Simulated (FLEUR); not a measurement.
# Magnetic state of CrCuO2 from several starts

Aim: find out whether CrCuO2 carries moments, and which collinear order costs least.

Program: FLEUR MaX-R8.1. Level of theory: LDA (VWN) with U = 4.4 eV, J = 0.9 eV on Cr d and U = 6.9 eV, J = 0.9 eV on Cu d; all-electron FLAPW, Dirac cores, scalar-relativistic bands. Results are calculated unless marked as measured.

### 1. The starting structure

It takes space group R-3m (No. 166, trigonal). The conventional cell has a = 2.973 Å, b = 2.973 Å, c = 17.100 Å, α = 90.00°, β = 90.00°, γ = 120.00°. Nearest to Cr lie 6 O at 1.99 Å. Cu has 2 O at 1.85 Å nearest. Nearest to O lie 1 Cu at 1.85 Å and 3 Cr at 1.99 Å. Farther neighbours and most contacts between anions are not listed.

### 2. Start 1: ferro ++

The parallel start comes first: it shows whether parallel moments hold. A Hubbard U acts on the open shell, since semilocal functionals spread its electrons too much.

inpgen writes inp.xml from crystal.txt; cutoffs, mixing, functional, smearing and local orbitals are then set in the file. The k list default-1 (kpts.xml, not shown) is a Γ-centred 8×8×8 mesh; where the ranks do not divide the number of points, some are split in two of half the weight. The seed on Cu dies away in this run, so the pattern is judged on the other seeded atoms.

The input, inp.xml:

```
<?xml version="1.0" encoding="UTF-8" standalone="no"?>
<fleurInput fleurInputVersion="0.39">
   <comment>
      CrCuO2
   </comment>
   <calculationSetup>
      <cutoffs Kmax="4.4" Gmax="13.2" GmaxXC="13.2" numbands="0"/>
      <scfLoop itmax="130" minDistance="0.0001" maxIterBroyd="15" imix="Anderson" alpha="0.05" precondParam="0.0" spinf="2.0" sdNocoIR="T"/>
      <coreElectrons ctail="T" frcor="F" kcrel="0" coretail_lmax="0"/>
      <xcFunctional name="vwn" relativisticCorrections="F"/>
      <magnetism jspins="2"/>
      <soc l_soc="F" theta="0.0" phi="0.0" spav="F"/>
      <expertModes spex="0" secvar="F"/>
      <geometryOptimization l_f="F" forcealpha="1.0" forcemix="BFGS" epsdisp="0.00001" epsforce="0.00001"/>
      <ldaU l_linMix="F" mixParam="0.05" spinf="1.0"/>
   </calculationSetup>
   <cell>
      <bzIntegration valenceElectrons="37.0" mode="hist" fermiSmearingEnergy="0.00110248">
         <kPointListSelection listName="default-1"/>
         <xi:include xmlns:xi="http://www.w3.org/2001/XInclude" href="kpts.xml"> </xi:include>
      </bzIntegration>
      <xi:include xmlns:xi="http://www.w3.org/2001/XInclude" href="sym.xml"> </xi:include>
      <bulkLattice scale="1.0">
         <bravaisMatrix>
            <row-1>    2.8094558294428196     1.6220400793972072    10.7714389102200006</row-1>
            <row-2>   -2.8094558294428196     1.6220400793972072    10.7714389102200006</row-2>
            <row-3>    0.0000000000000000    -3.2440801587944144    10.7714389102200006</row-3>
         </bravaisMatrix>
      </bulkLattice>
   </cell>
   <atomSpecies>
      <species name="Chromium (3.000" element="Cr" atomicNumber="24">
         <mtSphere radius="2.44" gridPoints="807" logIncrement="0.015"/>
         <atomicCutoffs lmax="10" lnonsphr="8"/>
         <electronConfig flipSpins="F">
            <coreConfig>(1s1/2) (2s1/2) (2p1/2) (2p3/2)</coreConfig>
            <valenceConfig>(3s1/2) (3p1/2) (3p3/2) (4s1/2) (3d3/2) (3d5/2)</valenceConfig>
            <stateOccupation state="(4s1/2)" spinUp="0.5" spinDown="0.5"/>
            <stateOccupation state="(3d3/2)" spinUp="1.0" spinDown="1.0"/>
            <stateOccupation state="(3d5/2)" spinUp="3.0" spinDown="0.0"/>
         </electronConfig>
         <energyParameters s="4" p="4" d="3" f="4"/>
         <ldaU l="2" U="4.4" J="0.9" l_amf="F"/>
         <lo type="SCLO" l="0" n="3" eDeriv="0"/>
         <lo type="SCLO" l="1" n="3" eDeriv="0"/>
      </species>
      <species name="Copper (Cu1.001" element="Cu" atomicNumber="29">
         <mtSphere radius="2.17" gridPoints="717" logIncrement="0.017"/>
         <atomicCutoffs lmax="8" lnonsphr="6"/>
         <electronConfig flipSpins="F">
            <coreConfig>(1s1/2) (2s1/2) (2p1/2) (2p3/2) (3s1/2) (3p1/2) (3p3/2)</coreConfig>
            <valenceConfig>(4s1/2) (3d3/2) (3d5/2)</valenceConfig>
            <stateOccupation state="(4s1/2)" spinUp="1.0" spinDown="0.0"/>
         </electronConfig>
         <energyParameters s="4" p="4" d="3" f="4"/>
         <ldaU l="2" U="6.9" J="0.9" l_amf="F"/>
      </species>
      <species name="Oxygen (O)" element="O" atomicNumber="8">
         <mtSphere radius="1.23" gridPoints="407" logIncrement="0.026"/>
         <atomicCutoffs lmax="6" lnonsphr="4"/>
         <electronConfig flipSpins="F">
            <coreConfig>(1s1/2)</coreConfig>
            <valenceConfig>(2s1/2) (2p1/2) (2p3/2)</valenceConfig>
            <stateOccupation state="(2p1/2)" spinUp="0.666667" spinDown="0.666667"/>
            <stateOccupation state="(2p3/2)" spinUp="1.333333" spinDown="1.333333"/>
         </electronConfig>
         <energyParameters s="2" p="2" d="3" f="4"/>
      </species>
   </atomSpecies>
   <atomGroups>
      <atomGroup species="Chromium (3.000">
         <relPos label="                   1">1.000/2.000 1.000/2.000 1.000/2.000</relPos>
         <force calculate="T" relaxXYZ="TTT"/>
      </atomGroup>
      <atomGroup species="Copper (Cu1.001">
         <relPos label="                   2">.0000000000 .0000000000 .0000000000</relPos>
         <force calculate="T" relaxXYZ="TTT"/>
      </atomGroup>
      <atomGroup species="Oxygen (O)">
         <relPos label="                   3">.1079200000 .1079200000 .1079200000</relPos>
         <relPos label="                   4">-.1079200000 -.1079200000 -.1079200000</relPos>
         <force calculate="T" relaxXYZ="TTT"/>
      </atomGroup>
   </atomGroups>
   <output dos="F" band="F" slice="F">
      <bandDOS minEnergy="-.5*Htr" maxEnergy="0.5*Htr" sigma="0.015" storeEVData="T"/>
      <plotting iplot="0" polar="F">
         <plot TwoD="T" vec1="  1.0  0.0  0.0" vec2="  0.0  1.0  0.0" vec3="  0.0  0.0  1.0" zero="  0.0  0.0  0.0" file="plot"/>
      </plotting>
      <moessbauerParams electricFieldGradient="F" isomerShift="F" coreHyperfine="F" valenceHyperfine="F"/>
   </output>
</fleurInput>
```

The input, crystal.txt:

```
CrCuO2
&input film=F cartesian=F /
1.48670000000  0.85834664520  5.70000000000
-1.48670000000  0.85834664520  5.70000000000
0.00000000000  -1.71669329040  5.70000000000
1.8897261246
1.0 1.0 1.0

4
24 0.50000000000  0.50000000000  0.50000000000 : 3.000
29 0.00000000000  0.00000000000  0.00000000000 : 1.001
8 0.10792000000  0.10792000000  0.10792000000
8 0.89208000000  0.89208000000  0.89208000000

&kpt div1=8 div2=8 div3=8 gamma=T /
```

Run with:

```bash
$ OMP_NUM_THREADS=1 inpgen -f crystal.txt > inpgen.log  # inp.xml is then edited as shown
$ OMP_NUM_THREADS=1 mpirun -n 4 fleur_MPI > fleur.log
```

The program printed:

```text
Welcome to FLEUR        (www.flapw.de)
      MaX-Release 8.1          (www.max-centre.eu)

 ========== k-point set info ==========
 Selected k-point list: default-1
 k-point list type: mesh
 0 x 0 x 0
 Number of k points: 68

 ------------Calculation Setup---------------------------
 Number of MPI-tasks      :            4
 Number of PE/node        :            4
 Number of OMP-threads    :            1
 k-points in parallel     :            4
 pe's per k-point         :            1
 No of k-point loops      :           17
 Eigenvalue solver        :       lapack
 Number of basis functions:          456
 Approximate size of matrices (H+S) per k-point:         0.003 GB
 --------------------------------------------------------
 no density matrix found ... skipping LDA+U
 Reset of history
 Iteration:     1   Distance:      43.64244668 me/bohr^3
 Iteration:     2   Distance:      32.95944918 me/bohr^3
 Iteration:     3   Distance:      28.60972782 me/bohr^3
 Iteration:     4   Distance:      15.82413396 me/bohr^3
 Iteration:     5   Distance:      18.46771064 me/bohr^3
 Iteration:     6   Distance:       4.66329132 me/bohr^3
 Iteration:     7   Distance:       3.67310753 me/bohr^3
 Iteration:     8   Distance:       1.85953392 me/bohr^3
 Iteration:     9   Distance:       1.38433324 me/bohr^3
 Iteration:    10   Distance:       0.51220430 me/bohr^3
 Iteration:    11   Distance:       0.53036956 me/bohr^3
 Iteration:    12   Distance:       0.37433335 me/bohr^3
 Iteration:    13   Distance:       0.28293888 me/bohr^3
 Iteration:    14   Distance:       0.09853244 me/bohr^3
 Iteration:    15   Distance:       0.06613142 me/bohr^3
 Iteration:    16   Distance:       0.01548602 me/bohr^3
 Iteration:    17   Distance:       0.01309204 me/bohr^3
 Iteration:    18   Distance:       0.00876810 me/bohr^3
 Iteration:    19   Distance:       0.00692067 me/bohr^3
 Iteration:    20   Distance:       0.00198575 me/bohr^3
 Iteration:    21   Distance:       0.00160569 me/bohr^3
 Iteration:    22   Distance:       0.00134206 me/bohr^3
 Iteration:    23   Distance:       0.00027195 me/bohr^3
 Iteration:    24   Distance:       0.00010239 me/bohr^3
 Iteration:    25   Distance:       0.00005597 me/bohr^3

 ********************************************************************
 Run finished successfully
 Stop message:
   all done
 ********************************************************************

--- out.xml (last complete iteration) ---
<iteration numberForCurrentRun="   25" overallNumber="   25">
         [... left out ...]
         <bandgap value="2.2904994889" units="eV"/>
         <sumValenceSingleParticleEnergies value="-11.1802151720" units="Htr"/>
         <FermiEnergy value="0.2396786956" units="Htr"/>
         <valenceDensity>
            <mtCharges spin="1">
               <mtCharge atomType="1" total="8.0261020" s="1.1802775" p="3.2628589" d="3.4550334" f="0.0890254"/>
               <mtCharge atomType="2" total="4.9534785" s="0.1779068" p="0.1218366" d="4.6280791" f="0.0179610"/>
               <mtCharge atomType="3" total="1.9010571" s="0.5845148" p="1.3134982" d="0.0026882" f="0.0003044"/>
            </mtCharges>
            <mtCharges spin="2">
               <mtCharge atomType="1" total="5.1664003" s="1.1576383" p="3.2429651" d="0.6424879" f="0.0845400"/>
               <mtCharge atomType="2" total="4.9350895" s="0.1658457" p="0.1168288" d="4.6275497" f="0.0173570"/>
               <mtCharge atomType="3" total="1.8983498" s="0.5862544" p="1.3103871" d="0.0015149" f="0.0001614"/>
            </mtCharges>
            <spinDependentCharge spin="1" total="20.0000000" interstitial="3.2183052" mtSpheres="16.7816948"/>
            <spinDependentCharge spin="2" total="17.0000000" interstitial="3.1018106" mtSpheres="13.8981894"/>
            <totalCharge value="37.0000000000"/>
         </valenceDensity>
         [... left out ...]
         <allElectronCharges>
            <spinDependentCharge spin="1" total="36.0000000" interstitial="3.2227083" mtSpheres="32.7772917"/>
            <spinDependentCharge spin="2" total="33.0000000" interstitial="3.1062064" mtSpheres="29.8937936"/>
            <totalCharge value="68.9999999747"/>
         </allElectronCharges>
         <magneticMomentsInMTSpheres units="muBohr">
            <globalMagMoment atomType="1" vec="0.00000   0.00000   2.85970"/>
            <localMagMoment atomType="1" vec="0.00000   0.00000   2.85970"/>
            <globalMagMoment atomType="2" vec="0.00000   0.00000   0.01838"/>
            <localMagMoment atomType="2" vec="0.00000   0.00000   0.01838"/>
            <globalMagMoment atomType="3" vec="0.00000   0.00000   0.00271"/>
            <localMagMoment atomType="3" vec="0.00000   0.00000   0.00271"/>
         </magneticMomentsInMTSpheres>
         <moessbauerParams unitsHFF="kG" unitsIS="e/bohr^3" unitsEFG="Htr/bohr^2">
         </moessbauerParams>
         <totalEnergy value="    -2850.8547391167" units="Htr">
            <sumOfEigenvalues value="    -1629.7131492566">
               <coreElectrons value="-1618.5329340846"/>
               <valenceElectrons value="-11.1802151720"/>
            </sumOfEigenvalues>
            <densityCoulombPotentialIntegral value="-4348.7844328311"/>
            <densityEffectivePotentialIntegral value="-4518.1626026973"/>
            <chargeDenXCDenIntegral value="-128.0222866068"/>
            <FockExchangeEnergyValence value="0.0000000000"/>
            <FockExchangeEnergyCore value="0.0000000000"/>
            <atomTypeDependentContributions atomType="1">
               <electronNucleiInteractionDifferentMTs value="1250.6382927069"/>
               <MadelungTerm value="-6.8102172883"/>
            </atomTypeDependentContributions>
            <atomTypeDependentContributions atomType="2">
               <electronNucleiInteractionDifferentMTs value="1987.8285375686"/>
               <MadelungTerm value="-11.3976459559"/>
            </atomTypeDependentContributions>
            <atomTypeDependentContributions atomType="3">
               <electronNucleiInteractionDifferentMTs value="167.5325827791"/>
               <MadelungTerm value="-13.8337099584"/>
            </atomTypeDependentContributions>
            <dftUCorrection value="-1.1512967221"/>
            <tkbTimesEntropy value="0.0000000000"/>
            <freeEnergy value="-2850.8547391167"/>
            <extrapolationTo0K value="-2850.8547391167"/>
         </totalEnergy>
         <ldaUDensityMatrix>
            <densityMatrixFor spin="1" atomType="1" uIndex="1" l="2" U="4.40000000" J="0.90000000">
               (+0.71340,+0.00000) (+0.00000,+0.00000) (+0.00000,+0.00000) (+0.00000,-0.31034) (+0.00000,+0.00000)
               (+0.00000,+0.00000) (+0.54063,+0.00000) (+0.00000,+0.00000) (+0.00000,+0.00000) (+0.00000,+0.31034)
               (+0.00000,+0.00000) (+0.00000,+0.00000) (+0.94698,+0.00000) (+0.00000,+0.00000) (+0.00000,+0.00000)
               (+0.00000,+0.31034) (+0.00000,+0.00000) (+0.00000,+0.00000) (+0.54063,+0.00000) (+0.00000,+0.00000)
               (+0.00000,+0.00000) (+0.00000,-0.31034) (+0.00000,+0.00000) (+0.00000,+0.00000) (+0.71340,+0.00000)
            </densityMatrixFor>
            <densityMatrixFor spin="1" atomType="2" uIndex="2" l="2" U="6.90000000" J="0.90000000">
               (+0.93581,+0.00000) (+0.00000,+0.00000) (+0.00000,+0.00000) (+0.00000,+0.00071) (+0.00000,+0.00000)
               (+0.00000,+0.00000) (+0.95085,+0.00000) (+0.00000,+0.00000) (+0.00000,+0.00000) (+0.00000,-0.00071)
               (+0.00000,+0.00000) (+0.00000,+0.00000) (+0.85475,+0.00000) (+0.00000,+0.00000) (+0.00000,+0.00000)
               (+0.00000,-0.00071) (+0.00000,+0.00000) (+0.00000,+0.00000) (+0.95085,+0.00000) (+0.00000,+0.00000)
               (+0.00000,+0.00000) (+0.00000,+0.00071) (+0.00000,+0.00000) (+0.00000,+0.00000) (+0.93581,+0.00000)
            </densityMatrixFor>
            <densityMatrixFor spin="2" atomType="1" uIndex="1" l="2" U="4.40000000" J="0.90000000">
               (+0.13274,+0.00000) (+0.00000,+0.00000) (+0.00000,+0.00000) (+0.00000,+0.09260) (+0.00000,+0.00000)
               (+0.00000,+0.00000) (+0.16625,+0.00000) (+0.00000,+0.00000) (+0.00000,+0.00000) (+0.00000,-0.09260)
               (+0.00000,+0.00000) (+0.00000,+0.00000) (+0.04451,+0.00000) (+0.00000,+0.00000) (+0.00000,+0.00000)
               (+0.00000,-0.09260) (+0.00000,+0.00000) (+0.00000,+0.00000) (+0.16625,+0.00000) (+0.00000,+0.00000)
               (+0.00000,+0.00000) (+0.00000,+0.09260) (+0.00000,+0.00000) (+0.00000,+0.00000) (+0.13274,+0.00000)
            </densityMatrixFor>
            <densityMatrixFor spin="2" atomType="2" uIndex="2" l="2" U="6.90000000" J="0.90000000">
               (+0.93591,+0.00000) (+0.00000,+0.00000) (+0.00000,+0.00000) (+0.00000,+0.00017) (+0.00000,+0.00000)
               (+0.00000,+0.00000) (+0.95211,+0.00000) (+0.00000,+0.00000) (+0.00000,+0.00000) (+0.00000,-0.00017)
               (+0.00000,+0.00000) (+0.00000,+0.00000) (+0.85151,+0.00000) (+0.00000,+0.00000) (+0.00000,+0.00000)
               (+0.00000,-0.00017) (+0.00000,+0.00000) (+0.00000,+0.00000) (+0.95211,+0.00000) (+0.00000,+0.00000)
               (+0.00000,+0.00000) (+0.00000,+0.00017) (+0.00000,+0.00000) (+0.00000,+0.00000) (+0.93591,+0.00000)
            </densityMatrixFor>
         </ldaUDensityMatrix>
         <ldaUDensityMatrixConvergence>
            <distance spin="1" distance="0.000001"/>
            <distance spin="2" distance="0.000001"/>
         </ldaUDensityMatrixConvergence>
         <densityConvergence units="me/bohr^3">
            <chargeDensity spin="1" distance="0.0000403564"/>
            <chargeDensity spin="2" distance="0.0000232664"/>
            <overallChargeDensity distance="0.0000559659"/>
            <spinDensity distance="0.0000347527"/>
         </densityConvergence>
      </iteration>
```

Wall time 75 s (4 MPI ranks of Intel Xeon Platinum 8488C (Sapphire Rapids), shared host); peak memory 0.34 GiB; 5 min of CPU time.

Spin moment in the muffin-tin sphere by atom:

| atom | spin moment in the muffin-tin sphere (μB) |
| --- | --- |
| Cr1 | 2.86 |
| Cu2 | 0.02 |
| O3 | 0.00 |
| O4 | 0.00 |

Numbers from this step:

* free energy: -77575.7094 eV
* program's band gap on this mesh (in a metal only a level spacing): 2.290 eV
* magnetization: 3 μB
* final state: ferromagnetic

After 25 cycles the largest moment stands at 2.86 μB.

(Continued in part 2 of 3.)

[Logs and program files are shortened in this print: banners, set-up blocks, solver, clock and traceback lines can be left out without a mark of their own.]

[Logs are printed without paths, hosts, clocks, repeated set-up lines and the standing remarks that a program may print on its own settings, such as how far it seeks lower states.]

[Hosts, paths, dates, database ids (printed as entryN), source tags and the programs' standing remarks are cut or masked in the printed files.]

[Where a cell is said to come from a database of computed structures, the database is the Materials Project.]
